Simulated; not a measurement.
# Scatterers in a linear K-P chain

Aim: how strongly do single defects scatter electrons in this chain?

Method: DFT PBE, plane waves, PAW; relaxation of a chain's period, in the first sound run; inputs show where later runs differ.

This is a report of a sequence of runs, with most program output left out.

## 1. Starting point

The cell holds 2 atoms: 1 K and 1 P. Its edges and angles: a = 7.500 Å, b = 7.500 Å, c = 6.014 Å, α = 90.0°, β = 90.0°, γ = 90.0°. Vacuum lies along a and b. The structure's axis is c.

## 2. Relaxation of atoms and period

Band widths follow the bond lengths, so the chain is relaxed first. The atoms and the third cell vector are free; the box across stays fixed as vacuum. Moments are seeded so that a magnetic state can form if it lies lower. A Fermi-Dirac smearing is set since the result may be a metal. The pressure printed is a third of the stress's trace over the whole box, vacuum included; only the stress along the axis is relaxed.

input.yaml

```yaml
crystal:
  lattice:
    - [7.5, 0.0, 0.0]
    - [0.0, 7.5, 0.0]
    - [0.0, 0.0, 6.014]
  atoms:
    - { symbol: K, position: [0.5, 0.5, 0.0], spin: 0.5 }
    - { symbol: P, position: [0.5, 0.5, 0.5] }
magnetization:
  spin_polarized: true
kpoints:
  mp_grid: { grid: [1, 1, 14] }
scf:
  occupations: { method: fermi_dirac, width: 0.05 }
hamiltonian:
  xc: pbe
relax:
  cell: { fix: [a, b, alpha, beta, gamma] }
  max_steps: 60
```

Started as:

```
$ dft run input.yaml --threads 4 --pin off --max-ram 8192MiB --backend cpu --events-out ev --progress --plain --runs-dir out
```

Run time: 6.7 s. Hardware: 4 threads of Arm Neoverse V1, shared host; peak memory 0.55 GiB.

The steps of the relaxation:

| step | energy less that of the first step (eV) | largest force component (eV/Å) | pressure (GPa) | volume (Å³) |
| --- | --- | --- | --- | --- |
| 1 | 0.0000 | 0.0000 | 0.48 | 338.29 |
| 2 | -0.0546 | 0.0000 | 0.27 | 346.82 |
| 3 | -0.0803 | 0.0000 | 0.07 | 356.60 |
| 4 | -0.0815 | 0.0000 | 0.02 | 359.42 |
| 5* | -0.0819 | 0.0000 | 0.03 | 359.42 |

Relaxation steps marked * repeat the geometry before them on a plane-wave basis chosen anew for their cell, so energy and pressure can jump there.

Forces are held to the 16 operations that the run works with; a distortion that breaks them can't arise in this run.

| cell as run | before | after | change |
| --- | --- | --- | --- |
| c (Å) | 6.014 | 6.390 | +6.2 % |

Final coordinates:

```
K P
1.0
     7.50000    0.00000    0.00000
     0.00000    7.50000    0.00000
     0.00000    0.00000    6.38963
K P
1 1
Direct
  0.50000 0.50000 0.00000
  0.50000 0.50000 0.50000
```

This step gave:

| Item | Value |
| --- | --- |
| energy at zero smearing | -2291.4841 eV |
| total moment | 2.000 μB |
| absolute moment | 2.028 μB |
| cell length along the wire | 6.390 Å |

Site moment by atom:

| atom | site moment (μB) |
| --- | --- |
| K1 | 0.00 |
| P2 | 1.33 |

The cell's length comes to 6.390 Å with an absolute moment of 2.03 μB a cell.

## 3. Bands of the perfect wire

This step: DFT PBE, plane waves, PAW; channels and complex bands of a perfect chain.

At the relaxed period the Bloch states of the perfect chain are found at each energy: those that move forward count the open channels, and those that decay describe how a disturbance dies away inside the wire itself. An energy step of 0.035 eV is under the 0.039 eV that the program asks for its thermal average at 300 K.

input.yaml, the sections that differ from step 2:

```yaml
crystal:
  lattice:
    - [7.5, 0.0, 0.0]
    - [0.0, 7.5, 0.0]
    - [0.0, 0.0, 6.3896280899]
  atoms:
    - { symbol: K, position: [0.5, 0.5, 0.0] }
    - { symbol: P, position: [0.5, 0.5, 0.5], spin: 1.33 }
kpoints:
  mp_grid: { grid: [1, 1, 13] }
output:
  transmission:
    e_range: [-2, 2]
    de: 0.035
    kmesh: [1, 1]
    reduced_basis: true
    leads: [[0, 0]]
# magnetization, scf, hamiltonian: as in step 2
# relax: removed
```

The job ended after 50 s (4 threads; peak memory 0.56 GiB).

Numbers from this step:

* channels at the energy nearest the Fermi level, spin up: 0
* channels at the energy nearest the Fermi level, spin down: 0
* conductance of the lead as this run defines it: 1.32e-5 G₀
* slowest decay in the lead at the energy nearest the Fermi level: 0.1575 Å⁻¹

The open channels of the lead by energy, zero at the Fermi level:

| energy (eV) | spin up | spin down |
| --- | --- | --- |
| -1.510 | 0 | 0 |
| -1.405 | 1 | 0 |
| -1.300 | 1 | 0 |
| -1.195 | 1 | 0 |
| -1.090 | 1 | 0 |
| -0.985 | 1 | 0 |
| -0.915 | 1 | 1 |
| -0.810 | 0 | 1 |
| -0.705 | 0 | 1 |
| -0.600 | 0 | 1 |
| -0.495 | 0 | 1 |
| -0.390 | 0 | 1 |
| -0.285 | 0 | 1 |
| -0.215 | 0 | 0 |
| -0.110 | 0 | 0 |
| -0.005 | 0 | 0 |
| 0.100 | 0 | 0 |
| 0.205 | 0 | 0 |
| 0.310 | 0 | 0 |
| 0.415 | 0 | 0 |
| 0.485 | 0 | 0 |
| 0.590 | 0 | 0 |
| 0.695 | 0 | 0 |
| 0.800 | 0 | 0 |
| 0.905 | 0 | 0 |
| 1.010 | 0 | 0 |
| 1.115 | 0 | 0 |
| 1.185 | 0 | 0 |
| 1.290 | 1 | 0 |
| 1.395 | 1 | 0 |
| 1.500 | 1 | 1 |
| 1.605 | 1 | 1 |
| 1.710 | 1 | 1 |
| 1.815 | 1 | 1 |
| 1.885 | 1 | 1 |

Spin up; the slowest values at each energy, most degenerate partners merged, listed up to 1.5 1/Å. Im kz of the slowest decaying states against energy, zero at the Fermi level:

| energy (eV) | decay 1 (Å⁻¹) | decay 2 (Å⁻¹) | decay 3 (Å⁻¹) | decay 4 (Å⁻¹) |
| --- | --- | --- | --- | --- |
| -2.000 | 0.303 | 0.663 | 0.979 | 1.20 |
| -1.790 | 0.248 | 0.542 | 0.950 | 1.17 |
| -1.615 | 0.182 | 0.234 | 0.927 | 1.15 |
| -1.405 | 0.495 | 0.897 | 1.13 | 1.23 |
| -1.195 | 0.605 | 0.867 | 1.10 | 1.20 |
| -0.985 | 0.661 | 0.835 | 1.08 | 1.18 |
| -0.810 | 0.0634 | 0.691 | 0.808 | 1.06 |
| -0.600 | 0.165 | 0.717 | 0.775 | 1.03 |
| -0.390 | 0.209 | 0.736 | 0.740 | 1.00 |
| -0.215 | 0.232 | 0.710 | 0.749 | 0.978 |
| -0.005 | 0.248 | 0.674 | 0.761 | 0.949 |
| 0.205 | 0.256 | 0.636 | 0.772 | 0.920 |
| 0.415 | 0.255 | 0.597 | 0.783 | 0.889 |
| 0.590 | 0.247 | 0.565 | 0.796 | 0.862 |
| 0.800 | 0.224 | 0.527 | 0.829 | 0.844 |
| 1.010 | 0.178 | 0.492 | 0.794 | 0.826 |
| 1.185 | 0.0979 | 0.467 | 0.764 | 0.810 |
| 1.395 | 0.441 | 0.726 | 0.789 | 0.958 |
| 1.605 | 0.421 | 0.687 | 0.767 | 0.928 |
| 1.815 | 0.405 | 0.644 | 0.744 | 0.896 |

Spin down; the slowest values at each energy, most degenerate partners merged, listed up to 1.5 1/Å. Table of Im kz of the slowest decaying states by energy, zero at the Fermi level:

| energy (eV) | decay 1 (Å⁻¹) | decay 2 (Å⁻¹) | decay 3 (Å⁻¹) | decay 4 (Å⁻¹) |
| --- | --- | --- | --- | --- |
| -2.000 | 0.372 | 0.982 | 1.02 | 1.24 |
| -1.790 | 0.339 | 0.956 | 0.992 | 1.21 |
| -1.615 | 0.307 | 0.933 | 0.969 | 1.20 |
| -1.405 | 0.259 | 0.904 | 0.941 | 1.17 |
| -1.195 | 0.194 | 0.872 | 0.911 | 1.15 |
| -0.985 | 0.0658 | 0.838 | 0.881 | 1.12 |
| -0.810 | 0.806 | 0.855 | 1.10 | 1.19 |
| -0.600 | 0.763 | 0.823 | 1.08 | 1.16 |
| -0.390 | 0.713 | 0.790 | 1.05 | 1.14 |
| -0.215 | 0.0809 | 0.662 | 0.761 | 1.03 |
| -0.005 | 0.158 | 0.580 | 0.726 | 1.00 |
| 0.205 | 0.194 | 0.433 | 0.689 | 0.972 |
| 0.415 | 0.214 | 0.268 | 0.651 | 0.943 |
| 0.590 | 0.221 | 0.485 | 0.618 | 0.918 |
| 0.800 | 0.220 | 0.578 | 0.580 | 0.886 |
| 1.010 | 0.205 | 0.538 | 0.640 | 0.854 |
| 1.185 | 0.176 | 0.506 | 0.684 | 0.826 |
| 1.395 | 0.0960 | 0.472 | 0.762 | 0.791 |
| 1.605 | 0.443 | 0.751 | 0.754 | 0.994 |
| 1.815 | 0.420 | 0.716 | 0.737 | 0.964 |

At the computed energy nearest the Fermi level there are 0 spin-up and 0 spin-down channels, and the thermal average gives 1.3e-5 G₀.

## 4. The open system

This step: DFT PBE, plane waves, PAW; transmission of a junction in a chain.

System of this step: linear K-P chain, one atom moved sideways, not relaxed. The cell holds 12 atoms: 6 K and 6 P. Its edges and angles: a = 7.500 Å, b = 7.500 Å, c = 38.338 Å, α = 90.0°, β = 90.0°, γ = 90.0°. Vacuum lies along a and b. The structure's axis is c.

The cell is now read as a scatterer between two semi-infinite leads, named by two sites one period apart. The scattering states in its self-consistent potential are matched to the leads' states at each energy. One point across is taken, as for a wire in vacuum.

input.yaml

```yaml
crystal:
  lattice:
    - [7.5, 0.0, 0.0]
    - [0.0, 7.5, 0.0]
    - [0.0, 0.0, 38.3377685391]
  atoms:
    - { symbol: K, position: [0.5, 0.5, 0.0] }
    - { symbol: P, position: [0.5, 0.5, 0.083333333], spin: 1.33 }
    - { symbol: K, position: [0.5, 0.5, 0.166666667] }
    - { symbol: P, position: [0.5, 0.5, 0.25], spin: 1.33 }
    - { symbol: K, position: [0.5, 0.5, 0.333333333] }
    - { symbol: P, position: [0.5, 0.5, 0.416666667], spin: 1.33 }
    - { symbol: K, position: [0.606666667, 0.5, 0.5] }
    - { symbol: P, position: [0.5, 0.5, 0.583333333], spin: 1.33 }
    - { symbol: K, position: [0.5, 0.5, 0.666666667] }
    - { symbol: P, position: [0.5, 0.5, 0.75], spin: 1.33 }
    - { symbol: K, position: [0.5, 0.5, 0.833333333] }
    - { symbol: P, position: [0.5, 0.5, 0.916666667], spin: 1.33 }
magnetization:
  spin_polarized: true
kpoints:
  mp_grid: { grid: [1, 1, 4] }
scf:
  occupations: { method: fermi_dirac, width: 0.05 }
hamiltonian:
  xc: pbe
output:
  transmission:
    e_range: [-2, 2]
    de: 0.035
    kmesh: [1, 1]
    reduced_basis: true
    leads: [[10, 0]]
  dos: { projected: true, e_range: [-4, 3] }
  write_potential: true
  write_density: true
  volumetric_format: npy
  elf: true
```

Run time: 3 min. Hardware: 4 threads; peak memory 2.8 GiB.

Numbers from this step:

| Quantity | Value |
| --- | --- |
| energy at zero smearing | -13748.8796 eV |
| total moment | 12.00 μB |
| absolute moment | 12.17 μB |
| transmission at the energy nearest the Fermi level, spin up | 0 |
| transmission at the energy nearest the Fermi level, spin down | 0 |
| step of the lead's Hamiltonian | 1 meV |
| slowest decay in the lead at the energy nearest the Fermi level | 0.1584 Å⁻¹ |
| conductance of the junction | 9.81e-6 G₀ |

Transmission against energy, zero at the Fermi level:

| energy (eV) | spin up | spin down |
| --- | --- | --- |
| -2.000 | 0 | 0 |
| -1.895 | 0 | 0 |
| -1.790 | 0 | 0 |
| -1.685 | 0 | 0 |
| -1.615 | 0 | 0 |
| -1.510 | 0 | 0 |
| -1.405 | 0.332 | 0 |
| -1.300 | 0.761 | 0 |
| -1.195 | 0.896 | 0 |
| -1.090 | 0.955 | 0 |
| -0.985 | 0.985 | 0 |
| -0.915 | 0.996 | 0.461 |
| -0.880 | 0.999 | 0.630 |
| -0.810 | 0 | 0.806 |
| -0.705 | 0 | 0.917 |
| -0.600 | 0 | 0.962 |
| -0.495 | 0 | 0.983 |
| -0.390 | 0 | 0.993 |
| -0.320 | 0 | 0.996 |
| -0.285 | 0 | 0.989 |
| -0.215 | 0 | 0 |
| -0.110 | 0 | 0 |
| -0.005 | 0 | 0 |
| 0.100 | 0 | 0 |
| 0.205 | 0 | 0 |
| 0.310 | 0 | 0 |
| 0.415 | 0 | 0 |
| 0.485 | 0 | 0 |
| 0.590 | 0 | 0 |
| 0.695 | 0 | 0 |
| 0.800 | 0 | 0 |
| 0.905 | 0 | 0 |
| 1.010 | 0 | 0 |
| 1.115 | 0 | 0 |
| 1.185 | 0 | 0 |
| 1.290 | 0.987 | 0 |
| 1.395 | 0.994 | 0 |
| 1.500 | 0.997 | 0.946 |
| 1.605 | 0.998 | 0.977 |
| 1.710 | 0.999 | 0.986 |
| 1.815 | 1.000 | 0.991 |
| 1.885 | 1 | 0.994 |

The open channels of the lead by energy, zero at the Fermi level:

| energy (eV) | spin up | spin down |
| --- | --- | --- |
| -1.615 | 0 | 0 |
| -1.405 | 1 | 0 |
| -1.195 | 1 | 0 |
| -0.985 | 1 | 0 |
| -0.810 | 0 | 1 |
| -0.600 | 0 | 1 |
| -0.390 | 0 | 1 |
| -0.215 | 0 | 0 |
| -0.005 | 0 | 0 |
| 0.205 | 0 | 0 |
| 0.415 | 0 | 0 |
| 0.590 | 0 | 0 |
| 0.800 | 0 | 0 |
| 1.010 | 0 | 0 |
| 1.185 | 0 | 0 |
| 1.395 | 1 | 0 |
| 1.605 | 1 | 1 |
| 1.815 | 1 | 1 |

Projected DOS an atom over height of the atomic layer and energy from the Fermi level. Layers: K P K P K P K P K P K P (hydrogen named only where alone); broadened by a Gaussian of 0.15 eV, since few k-points sample the long cell.

Values in states/eV, 22 rows by 12 columns, each cell a mean:
```
1.34 0.13 1.34 0.13 1.32 0.14 1.50 0.14 1.32 0.13 1.34 0.13
0.38 0.03 0.38 0.03 0.40 0.04 0.46 0.04 0.40 0.03 0.38 0.03
0.02 0.06 0.02 0.06 0.02 0.11 0.03 0.11 0.02 0.06 0.02 0.06
0.00 1.69 0.00 1.61 0.00 2.20 0.00 2.20 0.00 1.61 0.00 1.69
0.00 4.56 0.00 4.58 0.00 4.42 0.00 4.42 0.00 4.58 0.00 4.56
0.00 1.39 0.00 1.45 0.00 0.98 0.00 0.98 0.00 1.45 0.00 1.39
0.01 0.45 0.01 0.46 0.01 0.42 0.02 0.42 0.01 0.46 0.01 0.45
0.06 0.97 0.06 0.98 0.05 1.07 0.08 1.07 0.05 0.98 0.06 0.97
0.13 1.27 0.12 1.23 0.14 1.42 0.17 1.42 0.14 1.23 0.12 1.27
0.19 1.88 0.20 1.93 0.20 1.88 0.20 1.88 0.20 1.93 0.20 1.88
0.16 1.60 0.15 1.51 0.16 1.71 0.16 1.71 0.16 1.51 0.15 1.60
0.13 3.62 0.13 3.45 0.13 3.94 0.11 3.94 0.13 3.45 0.13 3.62
0.03 4.53 0.03 4.67 0.03 4.11 0.02 4.11 0.03 4.67 0.03 4.53
0.00 0.78 0.00 0.89 0.00 0.53 0.00 0.53 0.00 0.89 0.00 0.78
0.00 0.01 0.00 0.02 0.00 0.01 0.00 0.01 0.00 0.02 0.00 0.01
0.00 0.00 0.00 0.00 0.00 0.00 0.00 0.00 0.00 0.00 0.00 0.00
0.00 0.00 0.00 0.00 0.00 0.00 0.00 0.00 0.00 0.00 0.00 0.00
0.00 0.00 0.00 0.00 0.00 0.00 0.00 0.00 0.00 0.00 0.00 0.00
0.00 0.00 0.00 0.00 0.00 0.00 0.00 0.00 0.00 0.00 0.00 0.00
0.00 0.00 0.00 0.00 0.00 0.00 0.00 0.00 0.00 0.00 0.00 0.00
0.00 0.00 0.00 0.00 0.00 0.00 0.00 0.00 0.00 0.00 0.00 0.00
0.00 0.00 0.00 0.00 0.00 0.00 0.00 0.00 0.00 0.00 0.00 0.00
```
Columns: height of the atomic layer (Å) from 0 to 35.1; rows upwards: energy from the Fermi level (eV) from -3.98 to 1.47.

Site moment by atom:

| atom | site moment (μB) |
| --- | --- |
| K1 | 0.00 |
| P2 | 1.33 |
| K3 | 0.00 |
| P4 | 1.33 |
| K5 | 0.00 |
| P6 | 1.33 |
| K7 | 0.00 |
| P8 | 1.33 |
| K9 | 0.00 |
| P10 | 1.33 |
| K11 | 0.00 |
| P12 | 1.33 |

Spin density in the ca plane at fractional y = 0.500, with atoms of K and P within 0.2 Å of it.

Ten even steps from '0' (-0.02 e/Å³) to '9' (0.27 e/Å³), each cell a mean:
```
00000000000000000000000000000000000000000000
00000000000000000000000000000000000000000000
00000000000000000000000000000000000000000000
00000000000000000000000000000000000000000000
00000001111000000000000011111000000000000011
00000011221110000000000112221100000000001112
00000113443210000000000123542110000000001134
00000125885210000000000136974110000000001258
00000014774100000000000025763100000000000147
00000000110000000000000000110000000000000001
00000002442000000000000012431000000000000003
00000025996210000000000136984100000000000137
00000124664210000000000125763110000000000135
00000112332110000000000112332100000000000122
00000011111100000000000011111100000000000011
00000000110000000000000000110000000000000000
00000000000000000000000000000000000000000000
00000000000000000000000000000000000000000000
00000000000000000000000000000000000000000000
00000000000000000000000000000000000000000000
```
Columns run along c (16.0 Å, from fractional 0.00 to 0.42 of the cell), rows up along a (7.5 Å). Atoms in or near the plane, at fractional coordinates: K at (0.00, 0.50), P at (0.08, 0.50), K at (0.17, 0.50), P at (0.25, 0.50), K at (0.33, 0.50), P at (0.42, 0.50).

Electrostatic potential energy in the ca plane at fractional y = 0.500, with atoms of K and P within 0.2 Å of it. With pseudopotentials it is smooth inside the atoms' cores, unlike the true potential.

Ten even steps from '0' (-49 eV) to '9' (2 eV), each cell a mean:
```
99999999999999999999999999999999999999999999
99999999999999999999999999999999999999999999
99999999999999999999999999999999999999999999
99999999999999999999999999999999999999999999
99999999999999999999999999999999999999999999
99999999999999999999999999999999999999999999
88999999999999998888999999999999998889999999
57899998667999987567899997568999986568999986
03689984003899973114899972015999852026899850
00589971000799861002799950003899840004899820
01689972001799962003799960004899840015899830
35799996326899985336899985237999874347999973
78899999888999998778999998889999988788999998
99999999999999999999999999999999999999999999
99999999999999999999999999999999999999999999
99999999999999999999999999999999999999999999
99999999999999999999999999999999999999999999
99999999999999999999999999999999999999999999
99999999999999999999999999999999999999999999
99999999999999999999999999999999999999999999
```
Columns run along c (16.0 Å, from fractional 0.00 to 0.42 of the cell; values clipped at the 3rd and 97th percentile), rows up along a (7.5 Å). Atoms in or near the plane, at fractional coordinates: K at (0.00, 0.50), P at (0.08, 0.50), K at (0.17, 0.50), P at (0.25, 0.50), K at (0.33, 0.50), P at (0.42, 0.50).

ELF in the ca plane at fractional y = 0.500, with atoms of K and P within 0.2 Å of it. It is the smooth field of the valence electrons, not physical close to the nuclei.

Ten even steps from '0' (0.00) to '9' (0.95), each cell a mean:
```
00000000000000000000000000000000000000000000
00000000000000000000000000000000000000000000
00000000000000000000000000000000000000000000
00001222212221000000002222122221000000012221
00002444444442000000013444444431000000013444
10002666666663000110004666666652000100015666
53102788888873003542005888888861014541016888
87402899889983037886205999889971158885117998
89712899548993169888505997369971289898217995
68822997106993178679615994019971398688318981
79722998217993179789515996039971388788318993
98512899779983158998305998789971179987117998
76202789888983015774105898889861036763027999
21002677777763001221004777777751002210026787
00002555555553000000013555555542000000025565
00002333323332000000012333233331000000023333
00001111111111000000001111111111000000011111
00000000000000000000000000000000000000000000
00000000000000000000000000000000000000000000
00000000000000000000000000000000000000000000
```
Columns run along c (16.0 Å, from fractional 0.00 to 0.42 of the cell), rows up along a (7.5 Å). Atoms in or near the plane, at fractional coordinates: K at (0.00, 0.50), P at (0.08, 0.50), K at (0.17, 0.50), P at (0.25, 0.50), K at (0.33, 0.50), P at (0.42, 0.50).

The conductance is 9.8e-6 G₀, with 0 spin-up and 0 spin-down channels open in the lead. The lead's Hamiltonian steps by 1.0 meV, which the program lets pass, though it counts in the error estimate. The largest term of the program's error estimate is 37 %.

[end of part 1 of 2]

[Logs are printed without paths, hosts, clocks, repeated set-up lines and the standing remarks that a program may print on its own settings, such as how far it seeks lower states.]

[Hosts, paths, dates, database ids (printed as entryN), source tags and the programs' standing remarks are cut or masked in the printed files.]
